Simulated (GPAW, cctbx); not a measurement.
# SbPt: deformation density and structure factors from DFT

Aim: compute the bonding part of the density of SbPt, find which reflections carry it, and see how it biases an ordinary refinement.

The structure was built from the NiAs structure type, with a starting volume within about 10 % of a database entry's, and then relaxed; it need not be the stable form. All numbers below are calculated.

**1. Relax the structure**

The density hangs on the geometry, so cell and atoms are relaxed first, with the symmetry held. The cutoff is set higher than for the density because stress converges slowly with plane waves.

Settings: GPAW 26.7.0, PBE, 570 eV, 6×6×3 k-points (along the axes of the calculation cell), Fermi–Dirac width 0.1 eV, BFGS to 0.03 eV/Å.

```text
cell
1.0
     3.963881318    0.000000000    0.000000000
    -1.981940659    3.432821919    0.000000000
     0.000000000    0.000000000    5.928200704
Sb Pt
2 2
Direct
0.000000000 0.000000000 0.000000000
0.000000000 0.000000000 0.500000000
0.333333333 0.666666667 0.250000000
0.666666667 0.333333333 0.750000000
```

```console
$ OMP_NUM_THREADS=1 mpirun -n 4 gpaw python run.py > gpaw.log
```

```text
BFGS:    0      -21.602792        2.623918
BFGS:    1      -21.727425        2.233121
BFGS:    2      -21.997387        0.898342
BFGS:    3      -22.032327        0.488904
...
BFGS:    8      -22.324078        0.539164
BFGS:    9      -22.374756        0.037841
BFGS:   10      -22.375433        0.019216
cell  3.6708 3.6708 7.3188  90.00 90.00 120.00
volume 85.406 A^3, largest force 0.000 eV/A, largest stress 0.14 GPa
```

The cell moved far, while the k-mesh and basis were chosen for the start, so the final shape may be somewhat biased.

After 10 steps the volume has changed by +5.9 % and the energy by -0.773 eV; the largest stress left is 0.14 GPa. It took 3.8 min on 4 cores of Arm Neoverse N1 (shared host), peak memory 1 GiB.

Relaxed structure: P6_3/mmc (no. 194), a = 3.6708 Å, b = 3.6708 Å, c = 7.3188 Å, α = 90.00°, β = 90.00°, γ = 120.00°.

| atom | mult. | x | y | z |
| --- | --- | --- | --- | --- |
| Pt1 | 2 | 1/3 | 2/3 | 1/4 |
| Sb1 | 2 | 0 | 0 | 0 |

**2. The all-electron density**

X-rays see the whole electron density, so the PAW density is rebuilt with its core regions. Subtracting spherical free atoms from the same code cancels the cores and leaves the deformation density Δρ, the part due to bonding.

Settings: PBE, 450 eV, 7×7×3 k-points (along the axes of the calculation cell), Fermi–Dirac width 0.1 eV; primitive cell of 4 atoms.

```console
$ OMP_NUM_THREADS=1 mpirun -n 4 gpaw python run.py > gpaw.log
```

```text
|iter:   1|       0s |  -22.623572 | +0.51 |       |
|iter:   2|       1s |  -22.605674 | -1.64 | -1.46 |
|iter:   3|       2s |  -22.408486 | -1.44 | -1.46 |
...
|iter:   8|       9s |  -22.253555c| -6.10 | -4.07c|
|iter:   9|      10s |  -22.253556c| -6.75 | -4.53c|
|iter:  10|      11s |  -22.253556c| -7.56c| -5.30c|
```

```text
grid (36, 36, 72)  electrons 258.000  moved by bonding 0.761 e
deformation density beyond 0.5 A of the nuclei: max 0.100, min -0.194 e/A^3
atom        x       y       z   Voronoi charge  moment
Pt1    0.3333  0.6667  0.2500     -0.110       0.00
Pt2    0.6667  0.3333  0.7500     -0.110       0.00
Sb3    0.0000  0.0000  0.0000      0.110       0.00
Sb4    0.0000  0.0000  0.5000      0.110       0.00
mean inner potential of superposed free atoms 24.477 V
total magnetic moment 0.000 muB
```

Deformation density in a plane through the shortest contact of the Pt atom at the origin, in 0.01 e/Å³ (clipped at ±99); x from -1.6 to 4.4 Å, y from 2.4 down to -2.4 Å:

```text
  0  -1  -3  -5  -1   .  -2  -4  -1   1   1   0   0   0   0   0
 -1  -1  -2  -2  -1  -1  -4  -4  -1   1   1   1   0  -1  -1  -1
 -1   0   0   2   4   3   0  -1  -1   0   1   0   0  -1  -1   0
  0   1   2   3   5   5   3   0  -1  -1  -1  -1  -2  -2  -1   1
  1   2   2   2  -5   1   2   2   0  -3  -4  -3  -5  -3   1   3
  1   2  -1   6   .  -1   2   4   2  -3  -2   .  -2  -2   3   4
  1   0  -7   .   .   .  -5   5   4  -1   .   .   .  -1   4   5
  0   0   0   1   .   6   0   4   3  -2  -2   .  -2  -3   2   4
  0   0   0  -2  -7   1   2   3   1  -3  -5  -3  -4  -3   0   2
  0   0   0   0   1   2   2   1  -1  -2  -2  -1  -1  -1  -1   0
  0   0   0   0   1   2   1   0  -1  -1   0   0   1   0  -1  -1
  0   0  -1  -1   0   0   0  -1  -1  -1   0   1   1   1  -1  -4
  0  -1  -1  -1   0   1   1   0   0   0   0   0   1   1  -1  -4
```

Atoms in or within 0.15 Å of the plane: Pt (0.0, 0.0), Sb (2.8, 0.0) Å. Dots mark points within about 0.45 Å of a nucleus; large values next to them are atomic features.

Pt gains most (-0.11 e) and Sb loses most (+0.11 e), as electronegativity suggests. Such charges fall far short of formal ones, since overlapping free atoms already put density on their neighbours. Along the shortest contact from the Pt atom at the map's origin, Pt–Sb at 2.80 Å, Δρ is +0.06 e/Å³ at the midpoint: a modest build-up. Point values carry grid noise of about 0.01 e/Å³. The run needed 10 iterations, 21 s.

**3. From the density to structure factors**

The Fourier components of Δρ, added to those of the free atoms, give the static X-ray structure factors; the Mott–Bethe relation turns them into the Fourier components V of the potential that fast electrons feel.

```text
static structure factors of the conventional cell: F in electrons, V (Mott-Bethe) in volts
   h  k  l      d  |F| table  |F| free   |F| DFT   change   |V| free  |V| DFT  change %
   0  0  2  3.6594    52.972    52.813    52.937    0.125     0.853    0.764    -10.5
   1  0  0  3.1790    17.433    17.520    17.490   -0.031     3.514    3.531      0.5
   1  0  1  2.9158   118.817   118.740   118.661   -0.078     7.465    7.501      0.5
   1  0  2  2.3999   146.531   146.511   146.304   -0.207    10.351   10.415      0.6
   1  0  3  1.9354   106.854   106.754   106.501   -0.254     5.698    5.749      0.9
   1  1  0  1.8354   195.043   194.902   194.633   -0.270    11.407   11.456      0.4
   0  0  4  1.8297   194.826   194.685   194.399   -0.286    11.376   11.427      0.5
   1  1  2  1.6406    46.084    45.967    45.776   -0.191     1.160    1.188      2.4
   2  0  0  1.5895    11.899    11.940    11.919   -0.021     1.635    1.638      0.2
   1  0  4  1.5858    11.878    11.918    11.963    0.045     1.631    1.624     -0.4
   2  0  1  1.5533    98.820    98.694    98.485   -0.209     4.714    4.741      0.6
   2  0  2  1.4579   122.313   122.206   122.279    0.073     6.593    6.584     -0.1
   2  0  3  1.3318    92.591    92.509    92.572    0.063     4.054    4.048     -0.1
   1  0  5  1.3296    92.522    92.441    92.527    0.086     4.047    4.039     -0.2
```

The largest X-ray change is -0.29 e on 004, 0.1 % of |F|. For electrons V goes as (Z − F)/g², so a change of F counts against Z − F, which is small at low angle and wherever the atoms' terms cancel: |V| of 002 moves by -10.5 % (0.85 to 0.76 V) against +0.2 % in |F|. The last three rows still change by up to 0.09 e; the table stops while the angles are still low. The tabulated Hartree–Fock atoms differ from the free DFT atoms by up to 0.16 e, so the choice of reference atom matters too.

**4. Which functional?**

The same geometry is run with other functionals, to see whether the bonding signal is larger than the spread between approximations. Free atoms are LDA for LDA and PBE otherwise; meta-GGAs and hybrids keep PBE cores. Any other changed setting is in the row's label.

| run | ΔF 004 (e) | ΔF 110 (e) | ΔF 103 (e) | q(Pt) (e) | moved (e) | time |
| --- | --- | --- | --- | --- | --- | --- |
| PBE | -0.286 | -0.270 | -0.254 | -0.110 | 0.761 | 21 s |
| LDA | -0.303 | -0.276 | -0.257 | -0.112 | 0.754 | 20 s |
| r2SCAN | -0.285 | -0.272 | -0.233 | -0.128 | 0.791 | 53 s |

At the base's settings ΔF(004) spans -0.303 to -0.285 e, a spread of 6 % of the PBE value; over the three listed reflections the spread is at most 9 %, so sign and size hold across the functionals. Times are from shared hosts.

**5. Refining ordinary atoms against data with bonding**

Routine crystallography fits spherical atoms. To see the bias, intensities are simulated from tabulated atoms plus the DFT change ΔF, so that bonding alone can misfit (3670 reflections of the full sphere, merged to the counts below, to 0.45 Å, 0.5 % proportional noise plus counting noise, assumed isotropic U as listed, Δρ smeared by the mean U) and refined with cctbx over different ranges.

```csv
range,data,R1,GooF,U Pt1 (true 0.0049),U Sb1 (true 0.0058),largest shift (Å),"Δρ max, min (e/Å³)"
all data,223,0.0021,0.98,0.0049,0.0058,0.0000,"0.26, -0.31"
"low resolution, d > 0.84",43,0.0015,1.00,0.0048,0.0058,0.0000,"0.08, -0.13"
"high order, d < 0.75",167,0.0024,0.95,0.0049,0.0058,0.0000,"0.31, -0.22"
"occupancies free, d > 0.7",67,0.0016,0.96,0.0048,0.0058,0.0000,"0.12, -0.17"
```

With all data GooF is 0.98, so at this noise the bonding hardly shows; the top residual peak, near noise level, lies 1.53 Å from Pt and 1.98 Å from Sb. No U is off by more than 3 s.u. at low resolution. Symmetry fixes every coordinate, so the shifts are zero by construction. With Pt1 held at 1 and the scale free, the other occupancies refine to Sb1 1.000(0.001), within three s.u. of full.

**6. Answer**

Bonding moves 0.76 e in the primitive cell of SbPt and changes the structure factors of the conventional cell in the table above by at most 0.29 e (004, 0.1 %), and among reflections above 2 % of the strongest by up to 0.4 % (112). The shortest bond, Pt–Sb, has Δρ = +0.06 e/Å³ at its midpoint. At the base's settings ΔF(004) spans -0.303 to -0.285 e, a spread of 6 % of the PBE value; over the three listed reflections the spread is at most 9 %, so sign and size hold across the functionals. With all data GooF is 0.98, so at this noise the bonding hardly shows. Limits: static density, frozen cores, no spin–orbit coupling.

[Outputs are excerpts: Python notices, other lines and further rows are left out; steps that failed or that the build refused (PBEsol, TPSS) are not shown.]

[Logs are printed without paths, hosts, clocks, repeated set-up lines and the standing remarks that a program may print on its own settings, such as how far it seeks lower states.]
